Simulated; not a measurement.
# Simulated STM of Ir(100)-(2x1)-Mn, hollow site, part 2 of 3

Wanted: filled- and empty-state images of Ir(100)-(2x1)-Mn, hollow site.

Plane-wave DFT, PBEsol, built-in PAW (the session's first sound run).

So far. Step 2 (Relaxation): The work function of the upper face is 3.90 eV.

## Step 3: Images and spectra

This step: plane-wave DFT, PBEsol, built-in PAW; Tersoff-Hamann images.

In the Tersoff-Hamann model the current follows the density of the states between the Fermi level and the bias, at the tip's place. That density is a faint tail, so the mesh is dense, empty bands are added and converged tightly, and narrow windows give the spectrum.

input.yaml

```yaml
crystal:
  lattice:
    - [5.4305800795, 0.0, 0.0]
    - [0.0, 2.7152900398, 0.0]
    - [0.0, 0.0, 24.8735751702]
  atoms:
    - { symbol: Ir, position: [0.25, 0.5, 0.3417281168] }
    - { symbol: Ir, position: [0.75, 0.5, 0.3417281168] }
    - { symbol: Ir, position: [0.0, 0.0, 0.4189184678] }
    - { symbol: Ir, position: [0.5, 0.0, 0.4189184678] }
    - { symbol: Ir, position: [0.25, 0.5, 0.4962447795] }
    - { symbol: Ir, position: [0.75, 0.5, 0.495009562] }
    - { symbol: Ir, position: [-0.0076515186, 0.0, 0.5722367656] }
    - { symbol: Ir, position: [0.5076515186, 0.0, 0.5722367656] }
    - { symbol: Mn, position: [0.25, 0.5, 0.6366127323], spin: 3.5 }
magnetization:
  spin_polarized: true
kpoints:
  mp_grid: { grid: [12, 22, 1] }
hamiltonian:
  xc: pbesol
scf:
  occupations: { method: fermi_dirac, width: 0.05 }
  convergence: { dr2_threshold: 1.0e-09 }
  n_extra_bands: 20
efield:
  axis: 3
  dipole_correction: true
  ramp_position: 0.97
  ramp_width: 0.06
output:
  band_densities:
    - { e_range: [-0.05, 0] }
    - { e_range: [-0.4, 0] }
    - { e_range: [-1.2, 0] }
    - { e_range: [0, 0.05] }
    - { e_range: [0, 0.4] }
    - { e_range: [0, 1.2] }
    - { e_range: [-2.0, -1.8] }
    - { e_range: [-1.8, -1.6] }
    - { e_range: [-1.6, -1.4] }
    - { e_range: [-1.4, -1.2] }
    - { e_range: [-1.2, -1.0] }
    - { e_range: [-1.0, -0.8] }
    - { e_range: [-0.8, -0.6] }
    - { e_range: [-0.6, -0.4] }
    - { e_range: [-0.4, -0.2] }
    - { e_range: [-0.2, 0.0] }
    - { e_range: [0.0, 0.2] }
    - { e_range: [0.2, 0.4] }
    - { e_range: [0.4, 0.6] }
    - { e_range: [0.6, 0.8] }
    - { e_range: [0.8, 1.0] }
    - { e_range: [1.0, 1.2] }
    - { e_range: [1.2, 1.4] }
    - { e_range: [1.4, 1.6] }
    - { e_range: [1.6, 1.8] }
    - { e_range: [1.8, 2.0] }
  band_residual_tolerance: 0.0001
  dos: { projected: true, e_range: [-5, 4] }
  write_potential: true
  write_density: true
  volumetric_format: npy
```

The run is started by

```
dft run input.yaml --threads 4 --pin off --max-ram 6144MiB --backend cpu --events-out ev --progress --plain --runs-dir out
```

Numbers of over 12 decimals in the logs are rounded to 6 here.

The program printed:

```text
[...]
Crystal: 9 atoms, lattice volume = 366.776 Å³
Basis set: ecut = 420 eV, 7233 PW (Γ)
Bands: 96, of which v1, the nominal top of the filled ones, is band 76 counted from 1 (75 counted from 0)
Symmetry: 4 space group operations
k-points: 84 of 264
[...]
Starting moments: Σ|m| = 3.5 μB on 1 of 9 sites
[...]
SCF iter   1: F=—  HF=-98256.721255 eV  |F-HF|=—  |Δ(HF+E_count)|=         —  Δρ=2.02e-2 (↑1.61e-2 ↓2.02e-2)  dr2=9.61e0  dr2_m=2.32e-1  M=3.717 μB ∫|m|=4.171 μB  β_m=1.00  ethr=3.10e-3  p=0.000 e·Å  D=1.36e-7 V/Å  ΔV_dip=-0.00 eV  dr2_dipole=3.77e-3  V_vac-E_F(+/−)=6.81/6.81 eV  ⟨swp⟩=8.3  Hψ=72876  notcnv=0  defer=278
[...]
SCF iter  14: F=-98255.165152 eV  HF=-98255.165152 eV  |F-HF|=5.82e-11  |Δ(HF+E_count)|=   1.32e-9  Δρ=2.98e-7 (↑2.98e-7 ↓2.85e-7)  dr2=2.79e-10  dr2_m=2.40e-10  M=3.821 μB ∫|m|=4.556 μB  ethr=1.00e-12  p=0.143 e·Å  D=7.04e-2 V/Å  ΔV_dip=-1.75 eV  dr2_dipole=7.19e-12  V_vac-E_F(+/−)=3.90/5.65 eV  ⟨swp⟩=16.6  Hψ=73913  notcnv=0
SCF 1 converged in 14 iterations: F = -98255.165152 eV  dr2 = 2.79e-10
[...]
NSCF: frozen V_eff on 30 k-points
efield: sawtooth ramp at fractional position 0.9700 (kept from the solve that this one continues, or follows in the run), width 0.0600; the density the first Hamiltonian is built on has a dipole p = 0.143 e·Å; the dipole correction subtracts the counter field D = 7.04e-2 V/Å, which shifts the + side's vacuum level by -1.75 eV against the − side's; the planar-averaged density in the ramp window peaks in size at 1.3e-6 e/Å³
SCF converged after 14 iterations
Magnetization: 3.8211 μB (77.4106 up, 73.5894 down)
Absolute magnetization: 4.5711 μB (∫|ρ↑−ρ↓|, with the PAW one-centre terms)
[...]
Per-site moments (μB) at R_I (Å): [(-0.010179, 1.120057), (-0.070759, 1.120057), (-0.00135887, 1.112110), (-0.00135887, 1.112110), (0.023827, 1.120057), (-0.099051, 1.111856), (0.00238051, 1.040693), (0.00238051, 1.040693), (3.538031, 1.040693)]
Free energy (F): -98255.165152 eV
[...]
Internal energy: -98255.082452 eV  (E = F + TS)
E sigma→0 (E₀):  -98255.123802 eV
Entropy (-TS):   -0.082699 eV (-9.189 meV/atom)
Fermi energy:    5.355278 eV
Dipole field:    D = 0.070448 V/Å  (p = 0.142794 e·Å, saw-weighted, corrected)
Work function:   Φ+ = 3.8994 eV   Φ− = 5.6517 eV
[...]
--- Band table (eV; the first three rows and the last of 168) ---
  k-point 0 ↑: bands = [... 72 lower, 4.5246, 4.7026, 5.1101, 5.1818, 5.1913, 5.3260, 5.3434, 6.0358, ... 16 higher]
  k-point 1 ↑: bands = [... 72 lower, 4.4974, 4.5246, 4.9471, 5.1953, 5.3940, 5.4183, 5.4750, 5.5802, ... 16 higher]
  k-point 2 ↑: bands = [... 72 lower, 4.4816, 4.4993, 4.6722, 4.9322, 5.0670, 5.4529, 5.6152, 5.7984, ... 16 higher]
  k-point 83 ↓: bands = [... 72 lower, 5.7175, 6.2551, 6.3120, 6.3410, 6.5331, 6.8824, 7.0478, 7.0642, ... 16 higher]
--- Band densities, each state counted as filled ---
  window                                       electrons  max residual (eV)  cut levels
  e_range: [-0.05, 0]                0.337121 + 0.196970             4.1e-6           0
  e_range: [-0.4, 0]                 2.234848 + 1.935606             4.1e-6           0
  e_range: [-1.2, 0]                 7.000000 + 6.162879             4.1e-6           0
  e_range: [0, 0.05]                 0.318182 + 0.231061             3.7e-6           0
  e_range: [0, 0.4]                  2.090909 + 1.806818             1.2e-5           0
  e_range: [0, 1.2]                  6.424242 + 6.761364             3.8e-5           0
  e_range: [-2, -1.8]                1.375000 + 1.007576             2.6e-6           0
  e_range: [-1.8, -1.6]              1.193182 + 1.223485             2.5e-6           0
  e_range: [-1.6, -1.4]              1.181818 + 1.034091             2.5e-6           0
  e_range: [-1.4, -1.2]              1.208333 + 0.977273             2.5e-6           0
  e_range: [-1.2, -1]                1.022727 + 1.011364             2.5e-6           0
  e_range: [-1, -0.8]                1.200758 + 1.079545             2.7e-6           0
  e_range: [-0.8, -0.6]              1.488636 + 1.079545             2.9e-6           0
  e_range: [-0.6, -0.4]              1.053030 + 1.056818             3.0e-6           0
  e_range: [-0.4, -0.2]              0.984848 + 1.147727             3.0e-6           0
  e_range: [-0.2, 0]                 1.250000 + 0.787879             4.1e-6           0
  e_range: [0, 0.2]                  1.136364 + 0.901515             6.9e-6           0
  e_range: [0.2, 0.4]                0.954545 + 0.905303             1.2e-5           0
  e_range: [0.4, 0.6]                1.000000 + 1.234848             3.5e-5           0
  e_range: [0.6, 0.8]                0.912879 + 1.223485             3.8e-5           0
  e_range: [0.8, 1]                  1.272727 + 1.375000             3.4e-5           0
  e_range: [1, 1.2]                  1.147727 + 1.121212             3.5e-5           0
  e_range: [1.2, 1.4]                0.636364 + 0.727273             2.7e-5           0
  e_range: [1.4, 1.6]                0.454545 + 1.056818             2.7e-5           0
  e_range: [1.6, 1.8]                0.257576 + 1.284091             3.2e-5           0
  e_range: [1.8, 2]                  0.268939 + 0.628788             1.6e-5           0
```

The job ended after 7.8 min (4 threads of Arm Neoverse V1, shared host; peak memory 5.3 GiB; 31 min of CPU time).

Numbers from this step:

```
energy at zero smearing        : -98255.1238 eV
total moment                   : 3.821 μB
work function, upper face      : 3.899 eV
work function, lower face      : 5.652 eV
dipole along the normal        : 0.1428 e·Å
decay constant at -0.05 V      : 1.106 Å⁻¹
decay constant at -0.4 V       : 1.098 Å⁻¹
decay constant at -1.2 V       : 1.150 Å⁻¹
decay constant at +0.05 V      : 1.058 Å⁻¹
decay constant at +0.4 V       : 1.042 Å⁻¹
decay constant at +1.2 V       : 0.9578 Å⁻¹
step between the vacuum levels : -1.752 eV
```

Tip height over the top atom over a1 and a2. Constant current at the density 9.656e-06 e/Å^3, sample bias +0.4 V.

Ten even steps from '0' (3.53 Å) to '9' (4.22 Å):
```
67899999876531000135
67899999876531000135
67899999876531000135
67899999876531000135
67899999876531000135
67899999876531000135
67899999876531000135
67899999876531000135
67899999876531000135
67899999876531000135
67899999876531000135
67899999876531000135
67899999876531000135
67899999876531000135
67899999876531000135
67899999876531000135
67899999876531000135
67899999876531000135
67899999876531000135
67899999876531000135
```
Columns: a1 from 0 to 0.95; rows upwards: a2 from 0 to 0.95.

Tip height over the top atom over a1 and a2. Constant current at the density 9.014e-06 e/Å^3, sample bias -0.4 V, tip polarisation 0.4 along the up spin.

Values in Å, 12 rows by 16 columns, each cell a mean:
```
4.00 4.09 4.15 4.19 4.20 4.19 4.14 4.08 3.97 3.85 3.73 3.62 3.58 3.64 3.75 3.87
4.00 4.09 4.15 4.19 4.20 4.19 4.14 4.08 3.97 3.85 3.73 3.62 3.58 3.64 3.75 3.87
4.00 4.09 4.15 4.19 4.20 4.19 4.14 4.08 3.97 3.85 3.73 3.62 3.58 3.64 3.75 3.88
4.00 4.09 4.15 4.19 4.20 4.18 4.14 4.08 3.97 3.86 3.73 3.62 3.58 3.64 3.75 3.88
4.00 4.09 4.15 4.19 4.20 4.18 4.14 4.08 3.97 3.86 3.73 3.62 3.58 3.64 3.75 3.88
4.00 4.09 4.15 4.19 4.20 4.18 4.14 4.08 3.97 3.86 3.73 3.62 3.58 3.64 3.75 3.88
4.00 4.09 4.15 4.19 4.20 4.18 4.14 4.08 3.97 3.86 3.73 3.62 3.58 3.64 3.75 3.88
4.00 4.09 4.15 4.19 4.20 4.18 4.14 4.08 3.97 3.86 3.73 3.62 3.58 3.64 3.75 3.88
4.00 4.09 4.15 4.19 4.20 4.18 4.14 4.08 3.97 3.86 3.73 3.62 3.58 3.64 3.75 3.88
4.00 4.09 4.15 4.19 4.20 4.19 4.14 4.08 3.97 3.85 3.73 3.62 3.58 3.64 3.75 3.87
4.00 4.09 4.15 4.19 4.20 4.19 4.14 4.08 3.97 3.85 3.73 3.62 3.58 3.64 3.75 3.87
4.00 4.09 4.15 4.19 4.20 4.19 4.14 4.08 3.97 3.85 3.73 3.62 3.58 3.64 3.75 3.87
```
Columns: a1 from 0 to 0.95; rows upwards: a2 from 0 to 0.95.

Tip height over the top atom over a1 and a2. Constant current at the density 6.615e-04 e/Å^3, sample bias -1.2 V.

Ten even steps from '_' (1.54 Å) to '@' (2.81 Å):
```
**%%%%@@@@@@@@@@%%%%**++==::..__..::==++
**%%%%@@@@@@@@@@%%%%**++==::..__..::==++
##%%%%@@@@@@@@@@%%%%##++==::..__..::==++
##%%%%@@@@@@@@@@%%%%##++==::..__..::==++
##%%%%@@@@@@@@@@%%%%##++==::______::==++
##%%%%@@@@@@@@@@%%%%##++==::______::==++
##%%%%@@@@@@@@@@%%%%##++==::______::==++
##%%@@@@@@@@@@@@@@%%##++==::______::==++
##%%@@@@@@@@@@@@@@%%##++==::______::==++
##%%@@@@@@@@@@@@@@%%##++==::______::==++
##%%@@@@@@@@@@@@@@%%##++==::______::==++
##%%@@@@@@@@@@@@@@%%##++==::______::==++
##%%%%@@@@@@@@@@%%%%##++==::______::==++
##%%%%@@@@@@@@@@%%%%##++==::______::==++
##%%%%@@@@@@@@@@%%%%##++==::______::==++
##%%%%@@@@@@@@@@%%%%##++==::..__..::==++
##%%%%@@@@@@@@@@%%%%##++==::..__..::==++
**%%%%@@@@@@@@@@%%%%**++==::..__..::==++
**%%%%@@@@@@@@@@%%%%**++==::..__..::==++
**%%%%@@@@@@@@@@%%%%**++==::..__..::==++
```
Columns: a1 from 0 to 0.95; rows upwards: a2 from 0 to 0.95.

Tip height over the top atom over a1 and a2. Constant current at the density 2.905e-05 e/Å^3, sample bias -1.2 V, tip polarisation 0.4 along the up spin.

Ten even steps from '0' (3.50 Å) to '9' (4.22 Å):
```
67899999876531000135
67899999876531000135
67899999876531000135
67899999876531000135
67899999876531000135
67899999876532000235
67899999876532000235
67899999876532000235
67899999876532000235
67899999876532000235
67899999876532000235
67899999876532000235
67899999876532000235
67899999876532000235
67899999876531000135
67899999876531000135
67899999876531000135
67899999876531000135
67899999876531000135
67899999876531000135
```
Columns: a1 from 0 to 0.95; rows upwards: a2 from 0 to 0.95.

Density over a1 and a2. Constant height 4 Å over the top atom, sample bias +1.2 V.

Ten even steps from '0' (0.36 × 1e-4 e/Å³) to '9' (1.20 × 1e-4 e/Å³):
```
46789998764310000013
46789998764310000013
46789998764310000013
45789998754210000012
45789998754210000012
45789998754210000012
45789998754210000012
45789998754210000012
45789998754210000012
45789998754210000012
45789998754210000012
45789998754210000012
45789998754210000012
45789998754210000012
45789998754210000012
45789998754210000012
46789998764310000013
46789998764310000013
46789998764310000013
46789998764310000013
```
Columns: a1 from 0 to 0.95; rows upwards: a2 from 0 to 0.95.

The local density of states 4 A over the top atom by energy, zero at the Fermi level; values in e/(Å³ eV):

```csv
energy (eV),mean over the cell,over Mn (atom 9),over Ir (atom 7)
-1.90,3.4e-6,5.4e-6,3.2e-6
-1.70,8.8e-6,1.4e-5,8.5e-6
-1.50,1.1e-5,1.9e-5,1.1e-5
-1.30,3.0e-5,5.2e-5,2.8e-5
-1.10,1.5e-5,2.6e-5,1.4e-5
-0.90,2.2e-5,3.9e-5,2.0e-5
-0.70,2.3e-5,4.0e-5,2.2e-5
-0.50,1.6e-5,2.5e-5,1.5e-5
-0.30,1.3e-5,2.0e-5,1.3e-5
-0.10,2.1e-5,3.4e-5,2.1e-5
-0.03,1.3e-5,1.9e-5,1.3e-5
0.03,2.0e-5,3.3e-5,2.0e-5
0.10,2.4e-5,3.7e-5,2.3e-5
0.30,2.5e-5,4.0e-5,2.4e-5
0.50,5.8e-5,8.8e-5,5.7e-5
0.70,5.2e-5,8.0e-5,5.1e-5
0.90,9.0e-5,1.4e-4,8.9e-5
1.10,1.3e-4,2.0e-4,1.3e-4
1.30,2.9e-4,4.5e-4,2.9e-4
1.50,5.2e-4,8.2e-4,5.0e-4
1.70,3.2e-4,4.6e-4,3.1e-4
1.90,2.6e-4,3.9e-4,2.5e-4
```

Table of spin polarisation of the vacuum states at 4 A by energy, zero at the Fermi level:

```csv
energy (eV),mean over the cell,over Mn (atom 9),over Ir (atom 7)
-1.90,0.730,0.806,0.704
-1.70,0.773,0.831,0.759
-1.50,0.823,0.860,0.808
-1.30,0.885,0.929,0.873
-1.10,0.844,0.911,0.825
-0.90,0.886,0.928,0.873
-0.70,0.840,0.884,0.826
-0.50,0.779,0.840,0.759
-0.30,0.600,0.669,0.581
-0.10,0.828,0.872,0.811
-0.03,0.639,0.727,0.614
0.03,0.854,0.874,0.838
0.10,0.762,0.803,0.743
0.30,0.653,0.686,0.631
0.50,0.598,0.639,0.587
0.70,-0.125,-0.0949,-0.146
0.90,0.346,0.397,0.311
1.10,0.475,0.545,0.445
1.30,-0.331,-0.277,-0.336
1.50,-0.512,-0.523,-0.513
1.70,-0.271,-0.218,-0.274
1.90,0.571,0.612,0.563
```

States from -1.2 to 0 eV. Table of planar mean of the window's density by height over the top atom:

```csv
height over the top atom (Å),planar mean of the window's density (e/Å³)
1.50,0.00550
1.75,0.00335
2.00,0.00198
2.25,0.00115
2.50,6.6e-4
2.75,3.8e-4
3.00,2.1e-4
3.25,1.2e-4
3.50,6.9e-5
3.75,3.9e-5
4.00,2.2e-5
4.25,1.2e-5
4.50,6.9e-6
4.75,3.9e-6
5.00,2.2e-6
5.25,1.2e-6
5.50,6.8e-7
5.75,3.8e-7
6.00,2.1e-7
6.25,1.2e-7
6.50,6.7e-8
6.75,3.7e-8
7.00,2.1e-8
7.25,1.2e-8
```

Projected DOS per atom over height of the atomic layer and energy from the Fermi level. Layers: Ir2 Ir2 Ir2 Ir2 Mn from below.

Values in states/eV, 22 rows by 5 columns, each cell a mean:
```
0.15 0.17 0.19 0.23 0.20
0.17 0.22 0.20 0.24 0.29
0.18 0.23 0.21 0.24 0.43
0.21 0.27 0.23 0.31 0.95
0.30 0.27 0.28 0.41 1.70
0.36 0.31 0.37 0.61 2.96
0.64 0.72 0.71 0.69 1.64
1.35 1.52 1.39 0.97 1.70
1.26 1.17 1.20 0.91 1.24
1.42 1.02 0.89 1.07 0.66
1.77 1.01 0.84 1.20 0.78
1.85 1.10 0.93 1.29 1.14
1.55 0.84 1.00 1.15 1.15
1.53 0.97 1.07 1.33 1.39
1.88 0.93 1.04 1.31 1.92
1.90 0.84 0.94 1.42 2.29
1.05 0.66 0.77 1.14 2.00
1.58 1.42 1.37 1.52 1.12
1.43 1.63 1.78 1.77 1.07
0.87 1.03 1.19 1.37 0.94
1.03 1.20 1.11 1.33 0.59
0.96 1.08 0.91 1.08 0.37
```
Columns: height of the atomic layer (Å) from 8.5 to 15.8 (not evenly spaced); rows upwards: energy from the Fermi level (eV) from -4.97 to 3.92.

Site moment by atom:

| atom | site moment (μB) |
| --- | --- |
| Ir1 | -0.01 |
| Ir2 | -0.07 |
| Ir3 | 0.00 |
| Ir4 | 0.00 |
| Ir5 | 0.02 |
| Ir6 | -0.10 |
| Ir7 | 0.00 |
| Ir8 | 0.00 |
| Mn9 | 3.54 |

Spin density in the ca plane at fractional y = 0.500, with atoms of Ir and Mn within 0.2 Å of it.

Ten even steps from '0' (0.0 e/Å³) to '9' (5.8 e/Å³), each cell a mean:
```
00000000000000000000000000000000000000000000
00000000000000000000000000000000000000000000
00000000000000000000000000000000000000000000
00000000000000000000000000000000000000000000
00000000000000000000000000000000000000000000
00000000000000000000000000000000000000000000
00000000000000000000000000000000000000000000
00000000000000000000000000000000000000000000
00000000000000000000000011000000000000000000
00000000000000000000000265100000000000000000
00000000000000000000000497100000000000000000
00000000000000000000000132000000000000000000
00000000000000000000000000000000000000000000
00000000000000000000000000000000000000000000
```
Columns run along c (16.0 Å, from fractional 0.28 to 0.93 of the cell), rows up along a (5.4 Å). Atoms in or near the plane, at fractional coordinates: Ir at (0.34, 0.25), Ir at (0.34, 0.75), Ir at (0.50, 0.25), Ir at (0.50, 0.75), Mn at (0.64, 0.25).

Band density in the ca plane at fractional y = 0.500, with atoms of Ir and Mn within 0.2 Å of it.

Values in units of 1e-2 Å⁻³, 8 rows by 16 columns, each cell a mean:
```
0.3 0.8 0.2 0.1 0.1 0.6 0.1 0.2 0.1 0.0 0.0 0.0 0.0 0.0 0.0 0.0
1.0 2.4 1.6 0.0 0.7 1.5 0.7 0.1 0.1 0.0 0.0 0.0 0.0 0.0 0.0 0.0
0.8 2.0 1.1 0.0 0.5 1.3 0.5 0.1 0.1 0.0 0.0 0.0 0.0 0.0 0.0 0.0
0.2 0.4 0.1 0.1 0.1 0.3 0.1 0.2 0.1 0.0 0.0 0.0 0.0 0.0 0.0 0.0
0.3 0.8 0.2 0.1 0.1 0.6 0.2 0.1 0.2 0.2 0.0 0.0 0.0 0.0 0.0 0.0
0.9 2.2 1.4 0.0 0.5 1.6 0.6 0.0 1.5 1.5 0.0 0.0 0.0 0.0 0.0 0.0
0.7 1.9 1.0 0.0 0.4 1.4 0.4 0.1 1.0 1.1 0.0 0.0 0.0 0.0 0.0 0.0
0.2 0.4 0.1 0.1 0.1 0.3 0.1 0.1 0.1 0.1 0.0 0.0 0.0 0.0 0.0 0.0
```
Columns run along c (16.0 Å, from fractional 0.28 to 0.93 of the cell), rows up along a (5.4 Å). Atoms in or near the plane, at fractional coordinates: Ir at (0.34, 0.25), Ir at (0.34, 0.75), Ir at (0.50, 0.25), Ir at (0.50, 0.75), Mn at (0.64, 0.25).

Band density in the ca plane at fractional y = 0.500, with atoms of Ir and Mn within 0.2 Å of it.

Ten steps, logarithmic in the rise over the least value, from '0' (0.00 Å⁻³) to '9' (0.42 Å⁻³), each cell a mean:
```
23343321122112332112222211100000000000000000
34566652111124664311222110000000000000000000
36777874100146666421111100000000000000000000
46788885100156666521111000000000000000000000
35677763111135665421121100000000000000000000
23455431122113553212222111000000000000000000
23332211222101222112222211110000000000000000
23443321122112332112222122211000000000000000
34666652111134565311111455421000000000000000
35777874100146666521112798521000000000000000
36788885100146766531002799521000000000000000
35677763101135666421112677521000000000000000
23555531121123444212221233321000000000000000
23332211222101222112222122110000000000000000
```
Columns run along c (16.0 Å, from fractional 0.28 to 0.93 of the cell), rows up along a (5.4 Å). Atoms in or near the plane, at fractional coordinates: Ir at (0.34, 0.25), Ir at (0.34, 0.75), Ir at (0.50, 0.25), Ir at (0.50, 0.75), Mn at (0.64, 0.25).

By hand: a state at energy E under a flat barrier decays with κ = 0.512 √(barrier in eV) Å⁻¹. For the window at +0.05 V the mean barrier is 3.90 − (+0.03) = 3.87 eV, so κ = 1.01 Å⁻¹ for states at the zone centre; the fit gives 1.06 Å⁻¹. It is larger, as for states with momentum along the surface, which decay faster.

Over the biases and setpoints the corrugation runs from 0.49 to 1.3 Å.

(Continued in part 3 of 3.)

[Logs are printed without paths, hosts, clocks, repeated set-up lines and the standing remarks that a program may print on its own settings, such as how far it seeks lower states.]

[Hosts, paths, dates, database ids (printed as entryN), source tags and the programs' standing remarks are cut or masked in the printed files.]
